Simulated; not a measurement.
# Br on Ag(111): change of the work function, part 2 of 4

Aim: the work function of Ag(111) at several coverages of Br (fcc site), and the dipole that each adsorbate carries.

Plane-wave DFT, PBE, built-in PAW.

So far, work function, upper face (eV): step 2 (the clean slab) 4.47.

**3. The covered slab, k-mesh 4×4×1, coverage 0.111 ML**

System of this step: Br/Ag(111). The cell holds 37 atoms: 36 Ag and 1 Br. Its edges and angles: a = 8.676 Å, b = 8.676 Å, c = 27.320 Å, α = 90.0°, β = 90.0°, γ = 60.0°. Vacuum lies along c.

The clean slab as it ended is repeated in the plane and the adsorbate is set on one face; the cell's size fixes the coverage, and the k-mesh shrinks with it to keep the sampling density about even. Adsorbate and upper layers relax, since the dipole depends on the height.

The input, input.yaml:

```yaml
crystal:
  lattice:
    - [8.6762002052, 1.0e-10, 0.0]
    - [4.3381001025, 7.5138097861, 0.0]
    - [0.0, 0.0, 27.3204433298]
  atoms:
    - { symbol: Ag, position: [0.0, 0.0, 0.3294236441] }
    - { symbol: Ag, position: [0.1111111111, 0.1111111111, 0.4158557189] }
    - { symbol: Ag, position: [0.2222222222, 0.2222222222, 0.503287698] }
    - { symbol: Ag, position: [0.0, 0.0, 0.5915438876] }
    - { symbol: Ag, position: [0.0, 0.3333333333, 0.3294236441] }
    - { symbol: Ag, position: [0.1111111111, 0.4444444444, 0.4158557189] }
    - { symbol: Ag, position: [0.2222222222, 0.5555555556, 0.503287698] }
    - { symbol: Ag, position: [0.0, 0.3333333333, 0.5915438876] }
    - { symbol: Ag, position: [0.0, 0.6666666667, 0.3294236441] }
    - { symbol: Ag, position: [0.1111111111, 0.7777777778, 0.4158557189] }
    - { symbol: Ag, position: [0.2222222222, 0.8888888889, 0.503287698] }
    - { symbol: Ag, position: [0.0, 0.6666666667, 0.5915438876] }
    - { symbol: Ag, position: [0.3333333333, 0.0, 0.3294236441] }
    - { symbol: Ag, position: [0.4444444444, 0.1111111111, 0.4158557189] }
    - { symbol: Ag, position: [0.5555555556, 0.2222222222, 0.503287698] }
    - { symbol: Ag, position: [0.3333333333, 0.0, 0.5915438876] }
    - { symbol: Ag, position: [0.3333333333, 0.3333333333, 0.3294236441] }
    - { symbol: Ag, position: [0.4444444444, 0.4444444444, 0.4158557189] }
    - { symbol: Ag, position: [0.5555555556, 0.5555555556, 0.503287698] }
    - { symbol: Ag, position: [0.3333333333, 0.3333333333, 0.5915438876] }
    - { symbol: Ag, position: [0.3333333333, 0.6666666667, 0.3294236441] }
    - { symbol: Ag, position: [0.4444444444, 0.7777777778, 0.4158557189] }
    - { symbol: Ag, position: [0.5555555556, 0.8888888889, 0.503287698] }
    - { symbol: Ag, position: [0.3333333333, 0.6666666667, 0.5915438876] }
    - { symbol: Ag, position: [0.6666666667, 0.0, 0.3294236441] }
    - { symbol: Ag, position: [0.7777777778, 0.1111111111, 0.4158557189] }
    - { symbol: Ag, position: [0.8888888889, 0.2222222222, 0.503287698] }
    - { symbol: Ag, position: [0.6666666667, 0.0, 0.5915438876] }
    - { symbol: Ag, position: [0.6666666667, 0.3333333333, 0.3294236441] }
    - { symbol: Ag, position: [0.7777777778, 0.4444444444, 0.4158557189] }
    - { symbol: Ag, position: [0.8888888889, 0.5555555556, 0.503287698] }
    - { symbol: Ag, position: [0.6666666667, 0.3333333333, 0.5915438876] }
    - { symbol: Ag, position: [0.6666666667, 0.6666666667, 0.3294236441] }
    - { symbol: Ag, position: [0.7777777778, 0.7777777778, 0.4158557189] }
    - { symbol: Ag, position: [0.8888888889, 0.8888888889, 0.503287698] }
    - { symbol: Ag, position: [0.6666666667, 0.6666666667, 0.5915438876] }
    - { symbol: Br, position: [0.1111111111, 0.1111111111, 0.6705763559] }
kpoints:
  mp_grid: { grid: [4, 4, 1] }
hamiltonian:
  xc: pbe
scf:
  occupations: { method: fermi_dirac, width: 0.1 }
  convergence: { dr2_threshold: 1.0e-08 }
efield:
  axis: 3
  dipole_correction: true
  ramp_position: 0.97
  ramp_width: 0.06
relax:
  f_tol: 0.02
  max_steps: 60
  constraints:
    - { sites: [0, 1, 4, 5, 8, 9, 12, 13, 16, 17, 20, 21, 24, 25, 28, 29, 32, 33] }
output:
  write_potential: true
  write_density: true
  volumetric_format: npy
```

Started as:

```
dft run input.yaml --threads 4 --pin off --max-ram 16384MiB --backend cpu --events-out ev --progress --plain --runs-dir out
```

Numbers of over 12 decimals in the logs are rounded to 6 here.

Log:

```text
[...]
Crystal: 37 atoms, lattice volume = 1781.056 Å³
Basis set: ecut = 420 eV, 34861 PW (Γ), exchange–correlation on 120×120×384 points (8 copies of the dense FFT grid, shifted against one another)
Bands: 415, of which v1, the nominal top of the filled ones, is band 346 counted from 1 (345 counted from 0)
Symmetry: 6 space group operations
[...]
k-points: 4 of 16 (time reversal used)
[...]
SCF iter   1: F=—  HF=-276038.267318 eV  |F-HF|=—  |Δ(HF+E_count)|=         —  Δρ=1.40e-3  dr2=2.60e-1  ethr=1.77e-3  p=-0.148 e·Å  D=-1.50e-2 V/Å  ΔV_dip=0.41 eV  dr2_dipole=3.38e-2  V_vac-E_F(+/−)=4.80/4.39 eV  ⟨swp⟩=6.2  Hψ=6440  notcnv=0  defer=169
[...]
SCF iter   9: F=-276038.302664 eV  HF=-276038.302664 eV  |F-HF|=1.40e-8  |Δ(HF+E_count)|=   6.87e-8  Δρ=3.49e-7  dr2=3.29e-9  ethr=1.45e-12  p=-0.139 e·Å  D=-1.41e-2 V/Å  ΔV_dip=0.39 eV  dr2_dipole=3.01e-10  V_vac-E_F(+/−)=4.88/4.49 eV  ⟨swp⟩=9.0  Hψ=10496  notcnv=0
SCF 1 converged in 9 iterations: F = -276038.302664 eV  dr2 = 3.29e-9
[...]
relax step   1: F+E_penalty+E_count = -276038.30266371 eV  Δ(F+E_penalty+E_count) = +0.000e0 eV  max|allowed force component| = 3.871e-1 eV/Å  Δτ_max = 0.0000 Å  (9 SCF iters, accepted)
[...]
SCF iter   8: F=-276038.336890 eV  HF=-276038.336890 eV  |F-HF|=1.43e-8  |Δ(HF+E_count)|=   1.07e-7  Δρ=5.89e-7  dr2=6.46e-9  ethr=1.45e-12  p=-0.174 e·Å  D=-1.77e-2 V/Å  ΔV_dip=0.48 eV  dr2_dipole=2.48e-10  V_vac-E_F(+/−)=4.98/4.49 eV  ⟨swp⟩=9.0  Hψ=10484  notcnv=0
SCF 2 converged in 8 iterations: F = -276038.336890 eV  dr2 = 6.46e-9
relax step   2: F+E_penalty+E_count = -276038.33689042 eV  Δ(F+E_penalty+E_count) = -3.423e-2 eV  max|allowed force component| = 1.537e-1 eV/Å  Δτ_max = 0.0737 Å  (8 SCF iters, accepted)
SCF iter   1: F=—  HF=-276038.344638 eV  |F-HF|=—  |Δ(HF+E_count)|=         —  Δρ=2.90e-4  dr2=2.45e-3  ethr=4.82e-6  p=-0.174 e·Å  D=-1.77e-2 V/Å  ΔV_dip=0.48 eV  dr2_dipole=5.55e-4  V_vac-E_F(+/−)=4.98/4.49 eV  ⟨swp⟩=6.0  Hψ=4078  notcnv=0  defer=118
[...]
SCF iter   7: F=-276038.346030 eV  HF=-276038.346030 eV  |F-HF|=2.92e-8  |Δ(HF+E_count)|=   9.30e-8  Δρ=6.67e-7  dr2=6.75e-9  ethr=1.45e-12  p=-0.166 e·Å  D=-1.69e-2 V/Å  ΔV_dip=0.46 eV  dr2_dipole=1.64e-10  V_vac-E_F(+/−)=4.95/4.49 eV  ⟨swp⟩=7.5  Hψ=10895  notcnv=0
SCF 3 converged in 7 iterations: F = -276038.346030 eV  dr2 = 6.75e-9
relax step   3: F+E_penalty+E_count = -276038.34602972 eV  Δ(F+E_penalty+E_count) = -9.139e-3 eV  max|allowed force component| = 8.606e-3 eV/Å  Δτ_max = 0.0208 Å  (7 SCF iters, accepted)
NSCF: frozen V_eff on 4 k-points
[...]
SCF converged after 7 iterations
Free energy (F): -276038.346030 eV
[...]
Internal energy: -276038.010933 eV  (E = F + TS)
E sigma→0 (E₀):  -276038.178482 eV
Entropy (-TS):   -0.335096 eV (-9.057 meV/atom)
Fermi energy:    3.063223 eV
Dipole field:    D = -0.016917 V/Å  (p = -0.166506 e·Å, saw-weighted, corrected)
Work function:   Φ+ = 4.9535 eV   Φ− = 4.4914 eV
[...]
--- Forces (eV/Å), atoms counted from 1 ---
  atom   1  Ag    -0.00120058    -0.00069316    -0.16423776
  atom   2  Ag     0.00000000    -0.00000000     0.14924051
  atom   3  Ag     0.00087962     0.00050785     0.00476519
  atom   4  Ag     0.00238816     0.00137881     0.00578746
  atom   5  Ag    -0.00000000     0.00138631    -0.16423776
  atom   6  Ag    -0.00172970    -0.00291671     0.12826550
  atom   7  Ag     0.00178630    -0.00103132    -0.00031702
  atom   8  Ag     0.00000000    -0.00275761     0.00578746
  atom   9  Ag     0.00249945    -0.00144306    -0.12887746
  atom  10  Ag     0.00166110     0.00295632     0.12826550
  atom  11  Ag     0.00000000    -0.00101570     0.00476519
  atom  12  Ag     0.00054603    -0.00031525    -0.00212801
  atom  13  Ag     0.00120058    -0.00069316    -0.16423776
  atom  14  Ag    -0.00339080    -0.00003961     0.12826550
  atom  15  Ag    -0.00000000     0.00206264    -0.00031702
  atom  16  Ag    -0.00238816     0.00137881     0.00578746
  atom  17  Ag    -0.00441963    -0.00255168    -0.14161862
  atom  18  Ag     0.00000000    -0.00000000     0.12405716
  atom  19  Ag    -0.00178630    -0.00103132    -0.00031702
  atom  20  Ag    -0.00336412    -0.00194227    -0.00234983
  atom  21  Ag    -0.00000000     0.00510335    -0.14161862
  atom  22  Ag    -0.00166110     0.00295632     0.12826550
  atom  23  Ag     0.00248146    -0.00143267    -0.00049512
  atom  24  Ag    -0.00000000     0.00388455    -0.00234983
  atom  25  Ag    -0.00000000     0.00288612    -0.12887746
  atom  26  Ag     0.00339080    -0.00003961     0.12826550
  atom  27  Ag    -0.00087962     0.00050785     0.00476519
  atom  28  Ag    -0.00000000     0.00063051    -0.00212801
  atom  29  Ag     0.00441963    -0.00255168    -0.14161862
  atom  30  Ag     0.00172970    -0.00291671     0.12826550
  atom  31  Ag    -0.00000000     0.00286535    -0.00049512
  atom  32  Ag     0.00336412    -0.00194227    -0.00234983
  atom  33  Ag    -0.00249945    -0.00144306    -0.12887746
  atom  34  Ag    -0.00000000    -0.00000000     0.25415860
  atom  35  Ag    -0.00248146    -0.00143267    -0.00049512
  atom  36  Ag    -0.00054603    -0.00031525    -0.00212801
  atom  37  Br     0.00000000    -0.00000000    -0.00860575
  max |Σ_I F_I| component: 3.00e-5 eV/Å
--- Band table (eV) ---
  k-point 0: bands = [... 342 lower, 1.4643, 2.2405, 2.6482, 2.6482, 2.6564, 2.8687, 2.8687, 3.0747, ... 65 higher]
  k-point 1: bands = [... 342 lower, 2.0611, 2.3468, 2.4307, 2.4951, 2.8391, 3.5846, 3.6049, 3.8141, ... 65 higher]
  k-point 2: bands = [... 342 lower, 2.8268, 2.8365, 3.0752, 3.1888, 3.2793, 3.5360, 3.5798, 3.5992, ... 65 higher]
  k-point 3: bands = [... 342 lower, 2.9251, 3.0036, 3.0412, 3.4531, 3.4846, 3.5323, 3.6473, 3.6789, ... 65 higher]
--- Relaxed structure (3 steps of the walk, 3 accepted, 0 SCFs on fresh bases) ---
  F+E_penalty+E_count = -276038.34602972 eV   max|allowed force component| = 8.606e-3 eV/Å
  atoms:
[...]
- { symbol: Ag, position: [0.111111, 0.111111, 0.415856] }
    - { symbol: Ag, position: [0.221728, 0.221728, 0.503919] }
    - { symbol: Ag, position: [-0.00291536, -0.00291536, 0.592618] }
    - { symbol: Ag, position: [1.1111112030448567e-11, 0.333333, 0.3294236441] }
    - { symbol: Ag, position: [0.111111, 0.444444, 0.415856] }
    - { symbol: Ag, position: [0.221750, 0.555792, 0.502852] }
    - { symbol: Ag, position: [-0.00291536, 0.339164, 0.592618] }
    - { symbol: Ag, position: [-2.2222168549745902e-11, 0.666667, 0.3294236441] }
    - { symbol: Ag, position: [0.111111, 0.777778, 0.415856] }
    - { symbol: Ag, position: [0.221728, 0.889878, 0.503919] }
    - { symbol: Ag, position: [3.285294033650299e-5, 0.666650, 0.590877] }
    - { symbol: Ag, position: [0.333333, 1.1111113280699718e-11, 0.3294236441] }
    - { symbol: Ag, position: [0.444444, 0.111111, 0.415856] }
    - { symbol: Ag, position: [0.555792, 0.221750, 0.502852] }
    - { symbol: Ag, position: [0.339164, -0.00291536, 0.592618] }
    - { symbol: Ag, position: [0.333333, 0.333333, 0.3294236441] }
    - { symbol: Ag, position: [0.444444, 0.444444, 0.415856] }
    - { symbol: Ag, position: [0.555792, 0.555792, 0.502852] }
    - { symbol: Ag, position: [0.334638, 0.334638, 0.590659] }
    - { symbol: Ag, position: [0.333333, 0.666667, 0.3294236441] }
    - { symbol: Ag, position: [0.444444, 0.777778, 0.415856] }
    - { symbol: Ag, position: [0.553486, 0.889924, 0.503614] }
    - { symbol: Ag, position: [0.334638, 0.664057, 0.590659] }
    - { symbol: Ag, position: [0.666667, -2.2222204306928896e-11, 0.3294236441] }
    - { symbol: Ag, position: [0.777778, 0.111111, 0.415856] }
    - { symbol: Ag, position: [0.889878, 0.221728, 0.503919] }
    - { symbol: Ag, position: [0.666650, 3.2852940336501526e-5, 0.590877] }
    - { symbol: Ag, position: [0.666667, 0.333333, 0.3294236441] }
    - { symbol: Ag, position: [0.777778, 0.444444, 0.415856] }
    - { symbol: Ag, position: [0.889924, 0.553486, 0.503614] }
    - { symbol: Ag, position: [0.664057, 0.334638, 0.590659] }
    - { symbol: Ag, position: [0.666667, 0.666667, 0.3294236441] }
    - { symbol: Ag, position: [0.777778, 0.777778, 0.415856] }
    - { symbol: Ag, position: [0.889924, 0.889924, 0.503614] }
    - { symbol: Ag, position: [0.666650, 0.666650, 0.590877] }
    - { symbol: Br, position: [0.111111, 0.111111, 0.672785] }
```

Run time: 7.8 min. Hardware: 4 threads of Intel Xeon Platinum 8259CL at 2.50GHz (Skylake/Cascade Lake), shared host; peak memory 12 GiB.

This run has no spin polarisation although its electron count is odd.

Relaxation path:

```
step  energy less that of the first step (eV)  largest force component (eV/Å)
   1                                   0.0000                          0.3871
   2                                  -0.0342                          0.1537
   3                                  -0.0434                          0.0086
```

The run keeps the 6 symmetry operations that it works with, so distortions that break them were not tested.

The atoms that moved most (Å):

```
atom      dx      dy      dz  length
Br37   0.000   0.000   0.060   0.060
 Ag4  -0.038  -0.022   0.029   0.053
Ag16   0.038  -0.022   0.029   0.053
 Ag8   0.000   0.044   0.029   0.053
Ag32  -0.017   0.010  -0.024   0.031
Ag24   0.000  -0.020  -0.024   0.031
Ag20   0.017   0.010  -0.024   0.031
 Ag3  -0.006  -0.004   0.017   0.019
```

The relaxed structure:

```cif
data_structure
_symmetry_space_group_name_H-M 'P 1'
_symmetry_Int_Tables_number 1
_cell_length_a 8.6762
_cell_length_b 8.6762
_cell_length_c 27.3204
_cell_angle_alpha 90.000
_cell_angle_beta 90.000
_cell_angle_gamma 60.000
_cell_volume 1781.06
loop_
_atom_site_label
_atom_site_type_symbol
_atom_site_fract_x
_atom_site_fract_y
_atom_site_fract_z
_atom_site_occupancy
Ag1 Ag 0.00000 0.00000 0.32942 1
Ag2 Ag 0.11111 0.11111 0.41586 1
Ag3 Ag 0.22173 0.22173 0.50392 1
Ag4 Ag 0.99708 0.99708 0.59262 1
Ag5 Ag 0.00000 0.33333 0.32942 1
Ag6 Ag 0.11111 0.44444 0.41586 1
Ag7 Ag 0.22175 0.55579 0.50285 1
Ag8 Ag 0.99708 0.33916 0.59262 1
Ag9 Ag 0.00000 0.66667 0.32942 1
Ag10 Ag 0.11111 0.77778 0.41586 1
Ag11 Ag 0.22173 0.88988 0.50392 1
Ag12 Ag 0.00003 0.66665 0.59088 1
Ag13 Ag 0.33333 0.00000 0.32942 1
Ag14 Ag 0.44444 0.11111 0.41586 1
Ag15 Ag 0.55579 0.22175 0.50285 1
Ag16 Ag 0.33916 0.99708 0.59262 1
Ag17 Ag 0.33333 0.33333 0.32942 1
Ag18 Ag 0.44444 0.44444 0.41586 1
Ag19 Ag 0.55579 0.55579 0.50285 1
Ag20 Ag 0.33464 0.33464 0.59066 1
Ag21 Ag 0.33333 0.66667 0.32942 1
Ag22 Ag 0.44444 0.77778 0.41586 1
Ag23 Ag 0.55349 0.88992 0.50361 1
Ag24 Ag 0.33464 0.66406 0.59066 1
Ag25 Ag 0.66667 0.00000 0.32942 1
Ag26 Ag 0.77778 0.11111 0.41586 1
Ag27 Ag 0.88988 0.22173 0.50392 1
Ag28 Ag 0.66665 0.00003 0.59088 1
Ag29 Ag 0.66667 0.33333 0.32942 1
Ag30 Ag 0.77778 0.44444 0.41586 1
Ag31 Ag 0.88992 0.55349 0.50361 1
Ag32 Ag 0.66406 0.33464 0.59066 1
Ag33 Ag 0.66667 0.66667 0.32942 1
Ag34 Ag 0.77778 0.77778 0.41586 1
Ag35 Ag 0.88992 0.88992 0.50361 1
Ag36 Ag 0.66665 0.66665 0.59088 1
Br37 Br 0.11111 0.11111 0.67279 1
```

Numbers from this step:

```
energy at zero smearing        : -276038.1785 eV
work function, upper face      : 4.954 eV
work function, lower face      : 4.491 eV
dipole along the normal        : -0.1665 e·Å
step between the vacuum levels : 0.4622 eV
```

Running mean over 2.361 Å of the planar mean; the ramp of the sawtooth is left out. Electron's electrostatic potential energy less the Fermi level against z:

```
z (Å)  electron's electrostatic potential energy less the Fermi level (eV)
    4                                                                 4.49
    5                                                                 4.49
    6                                                                 4.42
    7                                                                 3.52
    8                                                                -2.21
    9                                                                -5.81
   10                                                                -5.99
   11                                                                -6.03
   12                                                                -5.87
   13                                                                -5.83
   14                                                                -5.95
   15                                                                -5.71
   16                                                                -5.88
   17                                                                -3.66
   18                                                                 1.90
   19                                                                 3.53
   20                                                                 4.65
   21                                                                 4.94
   22                                                                 4.95
   23                                                                 4.95
   24                                                                 4.95
```

The relaxation took 3 steps and lowered the energy by 0.043 eV; the largest force on the free atoms ends at 0.0086 eV/Å.

The covered face has 4.95 eV, +0.48 eV against the clean one; the bare back face has moved by +0.04 eV, a measure of how thin the slab is.

(Part 2 of 4 ends here.)

[Logs are printed without paths, hosts, clocks, repeated set-up lines and the standing remarks that a program may print on its own settings, such as how far it seeks lower states.]

[Hosts, paths, dates, database ids (printed as entryN), source tags and the programs' standing remarks are cut or masked in the printed files.]

[Maps of the electrostatic potential energy from the program leave out the sawtooth potential of an applied field or a dipole correction, so their vacuum need not be flat; planar profiles and work functions include it.]
